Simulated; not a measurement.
## AlCuSeO, from a guessed structure to a relaxed one

Starting from a made-up structure for AlCuSeO, the aim is the relaxed cell, its shortest contacts and, where a second run follows, its electronic structure.

Method: DFT, PBE, plane-wave PAW, files of the set soft_1, scalar-relativistic, ferromagnetic start, cell and ions relaxed at zero pressure; PAW set soft_1, in the first sound run; inputs show where later runs differ.

## Step 1: The starting structure

Symmetry: I2_12_12_1, No. 24, orthorhombic system. The conventional cell has a = 5.032 Å, b = 5.109 Å, c = 10.232 Å, α = 90.00°, β = 90.00°, γ = 90.00°. Nearest to Se lie 2 Cu at 2.24 Å and 2 Al at 2.30 Å. Nearest to Cu lie 2 O at 2.16 Å and 2 Se at 2.24 Å. Al has 2 O at 2.11 Å and 2 Se at 2.30 Å nearest. O has 2 Al at 2.11 Å and 2 Cu at 2.16 Å nearest. Farther neighbours and most contacts between anions are not listed.

## Step 2: Relaxing cell and atoms

The guess takes its coordinates from another compound and its volume from a rule, so the cell and any free coordinates are relaxed together.

File input.yaml:

```yaml
crystal:
  lattice:
    - [-2.516, 2.5545, 5.116]
    - [2.516, -2.5545, 5.116]
    - [2.516, 2.5545, -5.116]
  atoms:
    - { symbol: Se, position: [0.75, 0.5127, 0.7627] }
    - { symbol: Se, position: [0.25, 0.9873, 0.7373] }
    - { symbol: Cu, position: [0.8626, 0.6126, 0.25], spin: 0.6 }
    - { symbol: Cu, position: [0.6374, 0.8874, 0.75], spin: 0.6 }
    - { symbol: Al, position: [0.3647, 0.1147, 0.25] }
    - { symbol: Al, position: [0.1353, 0.3853, 0.75] }
    - { symbol: O, position: [0.0102, 0.25, 0.2602] }
    - { symbol: O, position: [0.4898, 0.75, 0.2398] }
magnetization:
  spin_polarized: true
kpoints:
  mp_grid: { grid: [8, 8, 8] }
scf:
  occupations: { method: fermi_dirac, width: 0.05 }
hamiltonian:
  xc: pbe
  pseudopotentials: { kind: paw, paw: { folder: soft_1 } }
relax:
  f_tol: 0.015
  max_steps: 70
  cell: {}
output:
  forces: true
  stress: true
```

Command:

```console
dft run input.yaml --threads 4 --pin off --max-ram 10240MiB --backend cpu --events-out ev --progress --plain --runs-dir out
```

Numbers of over 12 decimals in the logs are rounded to 6 here.

Output:

```text
Engine: dft, aarch64-unknown-linux-gnu
Pseudopotentials: kind: paw
Pseudopotential: Se, paw, valence charge 16, recommended cutoff 420 eV (normal), soft_1/Se.paw
Pseudopotential: Cu, paw, valence charge 19, recommended cutoff 420 eV (normal), soft_1/Cu.paw
Pseudopotential: Al, paw, valence charge 3, recommended cutoff 420 eV (normal), soft_1/Al.paw
Pseudopotential: O, paw, valence charge 6, recommended cutoff 420 eV (normal), soft_1/O.paw
Functional definition: PBE
  parameter kappa = 0.804
  parameter beta = 0.066725
  exchange = pbe_x(kappa = kappa, mu = beta*pi^2/3)
  correlation = pbe_c(beta = beta)
Crystal: 8 atoms, lattice volume = 131.525 Å³
Basis set: ecut = 420 eV, 2553 PW (Γ), exchange–correlation on 90×90×90 points (8 copies of the dense FFT grid, shifted against one another)
Bands: 54, of which v1, the nominal top of the filled ones, is band 44 counted from 1 (43 counted from 0)
Symmetry: 4 space group operations
Space group: I212121 (ITA 24), of the structure as read, at distance tolerance 5.1e-5 Å
Magnetic group: BNS 24.53 (UNI 151), of the structure as read, at distance tolerance 5.1e-5 Å
k-points: 95 of 512 (time reversal used)
Non-local potential: Se, projectors of the file, l = 0: 2, l = 1: 2, l = 2: 3, l = 3: 1
Non-local potential: Cu, projectors of the file, l = 0: 3, l = 1: 2, l = 2: 3, l = 3: 1
Non-local potential: Al, projectors of the file, l = 0: 2, l = 1: 2, l = 2: 1
Non-local potential: O, projectors of the file, l = 0: 2, l = 1: 2, l = 2: 1
PAW form: soft (Blöchl's): semilocal exchange-correlation on the pseudo side does not see the compensation charge
PAW one-centre angular grid: Se, 590 points (default); XC on 64 Gauss nodes
PAW one-centre angular grid: Cu, 590 points (default); XC on 64 Gauss nodes
PAW one-centre angular grid: Al, 110 points (default); XC on 64 Gauss nodes
PAW one-centre angular grid: O, 110 points (default); XC on 64 Gauss nodes
Initial density: superposition of atomic densities (chi_scale 0.1, normalization cell, long waves kept (reshape's long-wave potential 0.17 eV rms))
Starting moments: Σ|m| = 1.2 μB on 2 of 8 sites
Initial wavefunctions: pseudopotential atomic-orbital guess
Functional: x = pbe(κ = 0.804, μ = 0.219515), c = pbe(β = 0.066725)
SCF iter   1: F=—  HF=-26402.085263 eV  |F-HF|=—  |Δ(HF+E_count)|=         —  Δρ=7.01e-2 (↑3.21e-2 ↓7.01e-2)  dr2=9.77e0  dr2_m=1.53e0  M=0.000 μB ∫|m|=0.159 μB  β_m=0.30  ethr=3.10e-3  ⟨swp⟩=6.2  Hψ=39052  notcnv=0  defer=9
preconditioner: auto → Resta (q_TF=auto, 2.552 Å⁻¹)  ε∞=6.1  [insulator: Δε(μ)=0.654 eV  Ē_g=10.296 eV  σ=0.050 eV  W_gap=1.00  n_scr=36 (ndim 8)  ℏωp=23.3 eV  f_vac=0.000  D(μ)=0.00/eV (n_scr^D=0)  ε∞_Penn≈6.1]
spin=Collinear: Resta preconditioning applied to the charge; magnetization (m = ρ↑ − ρ↓) channel mixes plain (no charge-response kernel on spin).
SCF iter   2: F=—  HF=-26400.587394 eV  |F-HF|=—  |Δ(HF+E_count)|=    1.50e0  Δρ=3.10e-2 (↑3.10e-2 ↓2.84e-2)  dr2=2.48e0  dr2_m=7.45e-1  M=0.003 μB ∫|m|=0.162 μB  β_m=0.30  ethr=3.10e-3  ⟨swp⟩=2.5  Hψ=16485  notcnv=0  defer=584
SCF iter   3: F=—  HF=-26400.259241 eV  |F-HF|=—  |Δ(HF+E_count)|=   3.28e-1  Δρ=2.12e-2 (↑2.10e-2 ↓2.12e-2)  dr2=1.15e0  dr2_m=3.97e-1  M=0.004 μB ∫|m|=0.126 μB  β_m=0.30  ethr=2.82e-3  ⟨swp⟩=2.1  Hψ=13329  notcnv=0  defer=572
SCF iter   4: F=—  HF=-26400.099773 eV  |F-HF|=—  |Δ(HF+E_count)|=   1.59e-1  Δρ=2.10e-2 (↑2.10e-2 ↓6.05e-3)  dr2=2.58e-1  dr2_m=1.92e-1  M=0.026 μB ∫|m|=0.114 μB  β_m=0.30  ethr=1.30e-3  ⟨swp⟩=3.1  Hψ=16504  notcnv=0  defer=572
SCF iter   5: F=—  HF=-26400.100243 eV  |F-HF|=—  |Δ(HF+E_count)|=   4.70e-4  Δρ=1.35e-2 (↑1.35e-2 ↓6.25e-3)  dr2=7.09e-2  dr2_m=1.10e-1  M=0.017 μB ∫|m|=0.087 μB  β_m=0.30  ethr=2.93e-4  ⟨swp⟩=2.2  Hψ=13310  notcnv=0  defer=615
SCF iter   6: F=—  HF=-26400.090645 eV  |F-HF|=—  |Δ(HF+E_count)|=   9.60e-3  Δρ=7.89e-3 (↑7.89e-3 ↓6.54e-3)  dr2=5.34e-3  dr2_m=6.19e-2  M=0.013 μB ∫|m|=0.068 μB  β_m=0.30  ethr=8.05e-5  ⟨swp⟩=2.0  Hψ=15124  notcnv=0  defer=615
SCF iter   7: F=—  HF=-26400.095100 eV  |F-HF|=—  |Δ(HF+E_count)|=   4.45e-3  Δρ=7.20e-3 (↑3.79e-3 ↓7.20e-3)  dr2=8.78e-3  dr2_m=3.60e-2  M=0.007 μB ∫|m|=0.051 μB  β_m=0.30  ethr=6.06e-6  ⟨swp⟩=2.0  Hψ=17876  notcnv=0  defer=615
SCF iter   8: F=—  HF=-26400.099230 eV  |F-HF|=—  |Δ(HF+E_count)|=   4.13e-3  Δρ=5.24e-3 (↑2.96e-3 ↓5.24e-3)  dr2=4.24e-3  dr2_m=2.01e-2  M=0.005 μB ∫|m|=0.041 μB  β_m=0.30  ethr=6.06e-6  ⟨swp⟩=2.0  Hψ=11132  notcnv=0  defer=615
Mixer restart at iter 8: flushing history
spin-set hold released at iteration 8 (site moments contracting): the magnetisation degrees of freedom join the quasi-Newton model from the next iteration; the mixer history was flushed
SCF iter   9: F=—  HF=-26400.100463 eV  |F-HF|=—  |Δ(HF+E_count)|=   1.23e-3  Δρ=3.63e-3 (↑2.50e-3 ↓3.63e-3)  dr2=1.17e-3  dr2_m=1.13e-2  M=0.004 μB ∫|m|=0.032 μB  β_m=0.65  ethr=4.82e-6  ⟨swp⟩=1.5  Hψ=10423  notcnv=0  defer=615
SCF iter  10: F=—  HF=-26400.103828 eV  |F-HF|=—  |Δ(HF+E_count)|=   3.36e-3  Δρ=1.95e-3 (↑1.43e-3 ↓1.95e-3)  dr2=9.34e-3  dr2_m=8.13e-5  M=0.000 μB ∫|m|=0.006 μB  β_m=0.46  ethr=1.33e-6  ⟨swp⟩=2.0  Hψ=18015  notcnv=0  defer=615
SCF iter  11: F=—  HF=-26400.101674 eV  |F-HF|=—  |Δ(HF+E_count)|=   2.15e-3  Δρ=2.03e-4 (↑2.03e-4 ↓7.83e-5)  dr2=3.69e-5  dr2_m=8.42e-6  M=0.000 μB ∫|m|=0.005 μB  β_m=0.73  ethr=1.33e-6  ⟨swp⟩=2.0  Hψ=18909  notcnv=0  defer=612
SCF iter  12: F=—  HF=-26400.101776 eV  |F-HF|=—  |Δ(HF+E_count)|=   1.02e-4  Δρ=1.78e-4 (↑1.78e-4 ↓6.83e-5)  dr2=4.41e-5  dr2_m=4.25e-6  M=0.000 μB ∫|m|=0.003 μB  β_m=0.86  ethr=4.20e-8  ⟨swp⟩=2.0  Hψ=14596  notcnv=0  defer=610
SCF iter  13: F=—  HF=-26400.101781 eV  |F-HF|=—  |Δ(HF+E_count)|=   5.01e-6  Δρ=4.39e-5 (↑3.51e-5 ↓4.39e-5)  dr2=5.15e-6  dr2_m=8.78e-8  M=0.000 μB ∫|m|=0.000 μB  β_m=0.71  ethr=4.20e-8  ⟨swp⟩=2.0  Hψ=16501  notcnv=0  defer=610
SCF iter  14: F=—  HF=-26400.101784 eV  |F-HF|=—  |Δ(HF+E_count)|=   2.76e-6  Δρ=1.57e-5 (↑1.56e-5 ↓1.57e-5)  dr2=6.97e-7  dr2_m=7.41e-9  M=0.000 μB ∫|m|=0.000 μB  β_m=0.66  ethr=5.86e-9  ⟨swp⟩=2.0  Hψ=16889  notcnv=0  defer=610
SCF iter  15: F=—  HF=-26400.101784 eV  |F-HF|=—  |Δ(HF+E_count)|=   4.90e-7  Δρ=7.27e-6 (↑5.67e-6 ↓7.27e-6)  dr2=1.78e-7  dr2_m=6.38e-9  M=-0.000 μB ∫|m|=0.000 μB  β_m=0.83  ethr=7.92e-10  ⟨swp⟩=2.0  Hψ=14594  notcnv=0  defer=610
SCF iter  16: F=—  HF=-26400.101784 eV  |F-HF|=—  |Δ(HF+E_count)|=   1.43e-7  Δρ=3.92e-6 (↑3.92e-6 ↓2.92e-6)  dr2=6.21e-8  dr2_m=8.76e-10  M=-0.000 μB ∫|m|=0.000 μB  β_m=0.76  ethr=1.14e-10  ⟨swp⟩=4.0  Hψ=29008  notcnv=0
[...]
relax step  24: F+E_penalty+E_count = -26402.88343941 eV  Δ(F+E_penalty+E_count) = -4.266e-4 eV  max|allowed force component| = 3.419e-2 eV/Å  Δτ_max = 0.0157 Å  P = -0.102 GPa  Ω = 164.176 Å³  energy of the carried Pulay correction = -1.138e-3 eV  (7 SCF iters, dr2 threshold 3.54e-7 eV, accepted)
relax step  25: F+E_penalty+E_count = -26402.88370185 eV  Δ(F+E_penalty+E_count) = -2.624e-4 eV  max|allowed force component| = 4.643e-3 eV/Å  Δτ_max = 0.0080 Å  P = -0.013 GPa  Ω = 164.189 Å³  energy of the carried Pulay correction = -1.142e-3 eV  (7 SCF iters, dr2 threshold 1.22e-7 eV, accepted)
iter 1 solved again at ethr=1.98e-7 eV; its pass at ethr=3.10e-3 eV (dr2=1.75e-4 eV) is discarded
SCF iter   1: F=—  HF=-26402.875653 eV  |F-HF|=—  |Δ(HF+E_count)|=         —  Δρ=1.87e-4 (↑1.87e-4 ↓1.87e-4)  dr2=8.14e-6  dr2_m=3.45e-11  M=-0.000 μB ∫|m|=0.000 μB  β_m=0.30  ethr=1.98e-7  ⟨swp⟩=3.0  Hψ=67266  notcnv=0
preconditioner: auto → Resta (q_TF=auto, 2.459 Å⁻¹)  ε∞=5.7  [insulator: Δε(μ)=1.713 eV  Ē_g=9.600 eV  σ=0.050 eV  W_gap=1.00  n_scr=38 (ndim 8)  ℏωp=20.9 eV  f_vac=0.154  D(μ)=0.00/eV (n_scr^D=0)  ε∞_Penn≈5.7]
spin=Collinear: Resta preconditioning applied to the charge; magnetization (m = ρ↑ − ρ↓) channel mixes plain (no charge-response kernel on spin).
SCF iter   2: F=—  HF=-26402.880077 eV  |F-HF|=—  |Δ(HF+E_count)|=   4.42e-3  Δρ=1.31e-4 (↑1.31e-4 ↓1.31e-4)  dr2=3.04e-6  dr2_m=1.78e-11  M=0.000 μB ∫|m|=0.000 μB  β_m=0.56  ethr=9.25e-9  ⟨swp⟩=2.0  Hψ=15348  notcnv=0
SCF iter   3: F=—  HF=-26402.884739 eV  |F-HF|=—  |Δ(HF+E_count)|=   4.66e-3  Δρ=2.69e-5 (↑2.69e-5 ↓2.69e-5)  dr2=6.31e-7  dr2_m=1.01e-12  M=0.000 μB ∫|m|=0.000 μB  β_m=0.52  ethr=3.45e-9  ⟨swp⟩=2.1  Hψ=15210  notcnv=0
SCF iter   4: F=—  HF=-26402.884881 eV  |F-HF|=—  |Δ(HF+E_count)|=   1.43e-4  Δρ=1.17e-5 (↑1.17e-5 ↓1.17e-5)  dr2=1.98e-7  dr2_m=3.05e-13  M=0.000 μB ∫|m|=0.000 μB  β_m=0.46  ethr=7.17e-10  ⟨swp⟩=2.0  Hψ=14343  notcnv=0
SCF iter   5: F=—  HF=-26402.884900 eV  |F-HF|=—  |Δ(HF+E_count)|=   1.88e-5  Δρ=5.48e-6 (↑5.48e-6 ↓5.48e-6)  dr2=2.42e-8  dr2_m=1.37e-13  M=0.000 μB ∫|m|=0.000 μB  β_m=0.59  ethr=2.25e-10  ⟨swp⟩=2.0  Hψ=13316  notcnv=0
SCF iter   6: F=—  HF=-26402.884908 eV  |F-HF|=—  |Δ(HF+E_count)|=   7.39e-6  Δρ=2.00e-6 (↑2.00e-6 ↓2.00e-6)  dr2=1.04e-8  dr2_m=2.16e-14  M=0.000 μB ∫|m|=0.000 μB  β_m=0.70  ethr=2.75e-11  ⟨swp⟩=2.0  Hψ=14440  notcnv=0
SCF iter   7: F=—  HF=-26402.884909 eV  |F-HF|=—  |Δ(HF+E_count)|=   8.56e-7  Δρ=3.25e-7 (↑3.25e-7 ↓3.25e-7)  dr2=1.29e-9  dr2_m=1.04e-15  M=0.000 μB ∫|m|=0.000 μB  β_m=0.78  ethr=1.18e-11  ⟨swp⟩=2.0  Hψ=14376  notcnv=0
SCF iter   8: F=—  HF=-26402.884915 eV  |F-HF|=—  |Δ(HF+E_count)|=   6.84e-6  Δρ=3.67e-7 (↑3.67e-7 ↓3.67e-7)  dr2=1.62e-9  dr2_m=1.16e-16  M=0.000 μB ∫|m|=0.000 μB  β_m=0.78  ethr=1.47e-12  ⟨swp⟩=3.0  Hψ=20373  notcnv=0
SCF iter   9: F=—  HF=-26402.884915 eV  |F-HF|=—  |Δ(HF+E_count)|=   1.16e-8  Δρ=2.47e-7 (↑2.47e-7 ↓2.47e-7)  dr2=6.92e-10  dr2_m=1.62e-16  M=0.000 μB ∫|m|=0.000 μB  β_m=0.89  ethr=1.47e-12  ⟨swp⟩=2.0  Hψ=14818  notcnv=0
SCF iter  10: F=—  HF=-26402.884915 eV  |F-HF|=—  |Δ(HF+E_count)|=   7.47e-9  Δρ=1.51e-7 (↑1.51e-7 ↓1.51e-7)  dr2=8.50e-11  dr2_m=7.34e-16  M=0.000 μB ∫|m|=0.000 μB  β_m=0.85  ethr=1.00e-12  ⟨swp⟩=2.1  Hψ=14936  notcnv=0
SCF iter  11: F=-26402.884915 eV  HF=-26402.884915 eV  |F-HF|=3.20e-10  |Δ(HF+E_count)|=  3.02e-10  Δρ=7.11e-8 (↑7.11e-8 ↓7.10e-8)  dr2=4.71e-11  dr2_m=1.03e-16  M=0.000 μB ∫|m|=0.000 μB  ethr=1.00e-12  ⟨swp⟩=3.4  Hψ=27242  notcnv=0
the starting moments were not kept: the SCF closed with an absolute magnetisation of 5.8e-9 μB, where they sum to 1.2 μB in size (2 sites). That is at most 0.1 of that sum. Measured as dr2_m measures the in/out step, that magnetisation stands 4.6e-18 eV from none, at or under the dr2_threshold of 8.0e-11 eV: it is no larger than a step whose dr2_m would equal this threshold.
SCF 26 converged in 11 iterations: F = -26402.884915 eV  dr2 = 4.71e-11
relax step  26: F+E_penalty+E_count = -26402.88491544 eV  Δ(F+E_penalty+E_count) = -1.214e-3 eV  max|allowed force component| = 4.560e-3 eV/Å  Δτ_max = 0.0000 Å  P = -0.003 GPa  Ω = 164.189 Å³  stress off target by 2.86e-2 GPa  SCF on the basis re-selected at this cell (its energy is not comparable with the rows above)  (11 SCF iters)
basis re-selected at this cell: Δ(F+E_penalty+E_count) = -1.214e-3 eV, ΔP = +0.010 GPa vs the last step (what re-selecting the basis moved, of the pressure what is left beyond the Pulay correction that the steps carried, after the strain that the cell walked since its last selection, with what the two solves' SCF thresholds leave and, on support functions, any second-order correction that the steps lacked; it is no m [...]
SCF converged after 11 iterations
Magnetization: 0.0000 μB (44.0000 up, 44.0000 down)
Absolute magnetization: 0.0000 μB (∫|ρ↑−ρ↓|, with the PAW one-centre terms)
Spin contamination: 0.0000 ħ² per cell (⟨S²⟩ above its minimum at these occupations)
Per-site moments (μB) at R_I (Å): [(-1.9844744609023647e-11, 0.945360), (-1.984454971307722e-11, 0.945360), (6.149804175263886e-11, 0.945360), (6.149849501760082e-11, 0.945360), (-5.982774270567983e-11, 0.708198), (-5.982789138638897e-11, 0.708198), (8.821173395897747e-10, 0.708198), (8.821172499559538e-10, 0.708198)]
Free energy (F): -26402.884915 eV
Harris-Foulkes:  -26402.884915 eV  (|F-HF|=3.20e-10)
Internal energy: -26402.884915 eV  (E = F + TS)
E sigma→0 (E₀):  -26402.884915 eV
Fermi energy:    5.862453 eV
--- Per-component energies (eV) ---
  E_band       = -2000.277546
  E_kinetic    = 1131.566783
  E_local      = -20881.735445  (includes V_loc(G=0)·N_el)
  E_nonlocal   = 1219.774617
  E_hartree    = 9556.623169
  E_xc         = -523.441623
  E_vxc        = -595.131706  (∫ρ·V_xc dr)
  E_paw        = -9173.995223  (= ΣΔE_a)
  E_vpaw       = -1988.001605  (= ΣTr[D̂ρ^β])
  E_aug_tail   = 0.002785  (compensation charges beyond the density's cutoff)
  E_ewald      = -7731.679977
  E_smearing   = -0.000000  (= −TS)
  E_closure    = -0.000000  (closes the sum)
  Σ components = -26402.884915   (vs F -26402.884915, Δ=0.00e0)
--- Forces (eV/Å), atoms counted from 1 ---
  atom   1  Se     0.00216126     0.00000000     0.00000000
  atom   2  Se    -0.00216126     0.00000000    -0.00000000
  atom   3  Cu     0.00000000     0.00000000     0.00233159
  atom   4  Cu     0.00000000     0.00000000    -0.00233159
  atom   5  Al     0.00000000     0.00000000    -0.00401926
  atom   6  Al     0.00000000     0.00000000     0.00401926
  atom   7  O      0.00000000     0.00455992    -0.00000000
  atom   8  O      0.00000000    -0.00455992    -0.00000000
  max |Σ_I F_I| component: 1.19e-16 eV/Å
--- Stress (GPa, compression-positive) ---
       -0.028577      -0.000000       0.000000
       -0.000000      -0.000274       0.000000
        0.000000       0.000000       0.019483
  P = ⅓ Tr σ = -0.0031 GPa (-0.031 kbar)
--- Relaxed structure (23 steps of the walk, 23 accepted, 3 SCFs on fresh bases) ---
  F+E_penalty+E_count = -26402.88491544 eV   max|allowed force component| = 4.560e-3 eV/Å   (the final SCF, on the basis selected at the relaxed cell)
  cell:  # Å, volume = 164.1888 Å³
    - [-2.720379, 2.970713, 5.079178]
    - [2.720379, -2.970713, 5.079178]
    - [2.720379, 2.970713, -5.079178]
  atoms:
    - { symbol: Se, position: [0.75, 0.440754, 0.690754] }
    - { symbol: Se, position: [0.250000, 1.059246, 0.809246] }
    - { symbol: Cu, position: [0.954348, 0.704348, 0.250000] }
    - { symbol: Cu, position: [0.545652, 0.795652, 0.75] }
    - { symbol: Al, position: [0.331910, 0.081910, 0.250000] }
    - { symbol: Al, position: [0.168090, 0.418090, 0.75] }
    - { symbol: O, position: [0.142876, 0.25, 0.392876] }
    - { symbol: O, position: [0.357124, 0.750000, 0.107124] }
```

It took 15 min on 4 threads of Arm Neoverse V2, shared host; peak memory 1.4 GiB; 58 min of CPU time.

Relaxation path (22 of 26):

| step | energy less that of the first step (eV) | largest force component (eV/Å) | pressure (GPa) | volume (Å³) |
| --- | --- | --- | --- | --- |
| 1 | 0.0000 | 3.1798 | 0.39 | 131.52 |
| 2 | -1.4737 | 2.1286 | -1.19 | 130.17 |
| 3 | -2.3137 | 0.2958 | 3.38 | 126.38 |
| 5 | -2.5186 | 0.1525 | 0.11 | 133.07 |
| 6 | -2.5236 | 0.0556 | -0.32 | 133.49 |
| 7 | -2.5249 | 0.0350 | -0.17 | 133.66 |
| 8 | -2.5257 | 0.0019 | 0.04 | 134.12 |
| 9* | -2.5461 | 0.0033 | 0.25 | 134.12 |
| 11 | -2.5492 | 0.0155 | -0.01 | 136.49 |
| 12 | -2.5486 | 0.0161 | -0.03 | 137.74 |
| 13 | -2.5550 | 0.0673 | 0.07 | 142.62 |
| 14 | -2.5864 | 0.1511 | 0.03 | 147.67 |
| 15 | -2.6315 | 0.1933 | -0.19 | 152.72 |
| 16 | -2.6684 | 0.1901 | -0.54 | 157.37 |
| 18 | -2.7023 | 0.2147 | -0.53 | 162.24 |
| 19 | -2.7102 | 0.4026 | 0.35 | 161.75 |
| 20 | -2.7201 | 0.0302 | -0.09 | 162.76 |
| 21 | -2.7219 | 0.0088 | 0.03 | 162.56 |
| 22 | -2.7218 | 0.0022 | -0.01 | 162.63 |
| 24 | -2.7817 | 0.0342 | -0.10 | 164.18 |
| 25 | -2.7819 | 0.0046 | -0.01 | 164.19 |
| 26* | -2.7831 | 0.0046 | 0.00 | 164.19 |

Relaxation steps marked * repeat the geometry before them on a plane-wave basis chosen anew for their cell, so energy and pressure can jump there. Other such steps can lie between the rows shown.

Forces are held to the 4 operations that the run works with; a distortion that breaks them can't arise in this run.

| cell as run | before | after | change |
| --- | --- | --- | --- |
| a (Å) | 6.247 | 6.483 | +3.8 % |
| b (Å) | 6.247 | 6.483 | +3.8 % |
| c (Å) | 6.247 | 6.483 | +3.8 % |
| α (°) | 132.50 | 130.38 | -1.6 % |
| β (°) | 131.73 | 125.45 | -4.8 % |
| γ (°) | 70.05 | 76.83 | +9.7 % |
| volume (Å³/atom) | 16.44 | 20.52 | +24.8 % |

The atoms that moved most (Å, as changes of fractional coordinates times the final cell):

| atom | dx | dy | dz | length |
| --- | --- | --- | --- | --- |
| Cu3 | 0.000 | 0.000 | 0.932 | 0.932 |
| Cu4 | 0.000 | 0.000 | -0.932 | 0.932 |
| O8 | 0.000 | -0.788 | 0.000 | 0.788 |
| O7 | 0.000 | 0.788 | 0.000 | 0.788 |
| Se1 | -0.391 | 0.000 | 0.000 | 0.391 |
| Se2 | 0.391 | 0.000 | 0.000 | 0.391 |
| Al5 | 0.000 | 0.000 | -0.333 | 0.333 |
| Al6 | 0.000 | 0.000 | 0.333 | 0.333 |

This step gave:

| Item | Value |
| --- | --- |
| free energy | -26402.8849 eV |
| Fermi energy | 5.862 eV |
| gap by band count | 1.712 eV |
| electrons | 88 |
| symmetry operations | 4 |
| pressure | -0.003123 GPa |

Shortest distances by pair of elements, guess and relaxed (not always the same contact):

| pair | guess (Å) | relaxed (Å) |
| --- | --- | --- |
| Al–O | 2.112 | 1.717 |
| Cu–Se | 2.244 | 2.292 |
| Al–Se | 2.301 | 2.490 |
| O–O | 3.512 | 3.003 |
| Cu–Cu | 3.412 | 3.112 |

The relaxation ends with a largest force component of 0.0046 eV/Å and a pressure of 0.00 GPa. No moment survives the cycle: this start ends non-magnetic.

(Continued in part 2 of 2.)

[Logs are printed without paths, hosts, clocks, repeated set-up lines and the standing remarks that a program may print on its own settings, such as how far it seeks lower states.]

[Hosts, paths, dates, database ids (printed as entryN), source tags and the programs' standing remarks are cut or masked in the printed files.]
